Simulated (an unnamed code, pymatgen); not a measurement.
**Powder pattern of FeCoSO**

Space group P4/nmm (no. 129, origin choice 1), a = 3.7487 Å, c = 8.3838 Å.

| site | atom | x | y | z |
| --- | --- | --- | --- | --- |
| 2b | Co | 1/2 | 1/2 | 1/2 |
| 2a | Fe | 0 | 0 | 0 |
| 2c | S | 0 | 1/2 | 0.6377 |
| 2c | O | 0 | 1/2 | 0.0813 |

The structure is made up (other elements in a known structure type) and was relaxed with DFT (PBE) in that symmetry; it need not be stable.

Give the powder pattern for X-rays of λ = 0.3542 Å, 2θ from 1° to 19° (lines of intensity 0.1 or more; isotropic B of 0.57 Å² (Co), 0.63 Å² (Fe), 0.71 Å² (S) and 0.86 Å² (O)).

```tsv
2θ (°)	d (Å)	I	hkl
2.421	8.3838	3.1	001
4.843	4.1919	100.0	002
5.933	3.4222	4.7	101
7.267	2.7946	1.5	003
7.268	2.7943	20.3	102
7.662	2.6507	20.4	110
9.068	2.2404	68.6	112
9.694	2.0960	7.1	004
10.567	1.9232	3.0	113
10.844	1.8743	40.2	200
11.112	1.8292	0.3	201
11.882	1.7111	32.5	202
12.368	1.6441	46.2	114
12.369	1.6439	1.1	211
13.065	1.5566	0.9	203
13.066	1.5566	5.7	212
13.289	1.5306	2.0	105
14.563	1.3973	4.0	006
14.564	1.3972	7.6	204
15.358	1.3254	11.9	220
15.548	1.3093	0.6	106
15.550	1.3091	0.2	221
16.112	1.2637	10.8	222
16.475	1.2361	9.2	116
16.477	1.2359	0.2	301
17.007	1.1977	0.3	007
17.009	1.1975	0.3	223
17.010	1.1975	1.1	302
17.182	1.1855	1.6	215
17.184	1.1854	3.3	310
17.863	1.1407	13.9	312
18.192	1.1203	7.0	206
18.193	1.1202	3.1	224
18.676	1.0914	0.6	117
18.679	1.0913	0.9	313
18.994	1.0734	0.6	216
```

The strongest lines are 002 at 4.84°, 112 at 9.07° and 114 at 12.37°. These are simulated lines (pymatgen; kinematic powder X-ray diffraction, neutral independent atoms without anomalous dispersion, Lorentz-polarisation factor of an unpolarised beam without monochromator).

Intensity goes as |F|² × multiplicity × Lorentz-polarisation factor, with F = Σ f exp(−B s²) × Σ exp 2πi(hx + ky + lz) over the elements, s = sin θ/λ (f in electrons):

| hkl | s (Å⁻¹) | Co: f·T × phase sum | Fe: f·T × phase sum | S: f·T × phase sum | O: f·T × phase sum | abs F | m | LP | I |
| --- | --- | --- | --- | --- | --- | --- | --- | --- | --- |
| 002 | 0.119 | 23.84 × (2.00) | 22.76 × (2.00) | 13.43 × (-0.32) | 6.88 × (1.04) | 96.1 | 2 | 1117.4 | 100.0 |
| 114 | 0.304 | 16.63 × (2.00) | 15.64 × (2.00) | 8.40 × (1.90) | 3.73 × (0.91) | 83.9 | 8 | 169.4 | 46.2 |
| 202 | 0.292 | 17.07 × (2.00) | 16.06 × (2.00) | 8.62 × (-0.32) | 3.90 × (1.04) | 67.6 | 8 | 183.7 | 32.5 |

For 002, |F| is 72 % of what all atoms in phase would give; for 202 it is 74 %.

Run times and hardware (FeCoSO), all on 4 threads of AMD EPYC 9R45 (Zen 5), shared host:

| program | run | level | atoms | k-mesh | cutoff | wall time |
| --- | --- | --- | --- | --- | --- | --- |
| pymatgen | X-ray powder pattern | – | – | – | – | 0.71 s |
| unnamed code | cell relaxation | PBE, spin-polarised | 8 | 7×7×3 | 420 eV | 43 s |

[Logs are printed without paths, hosts, clocks, repeated set-up lines and the standing remarks that a program may print on its own settings, such as how far it seeks lower states.]

[A formula made up here can match a known compound.]
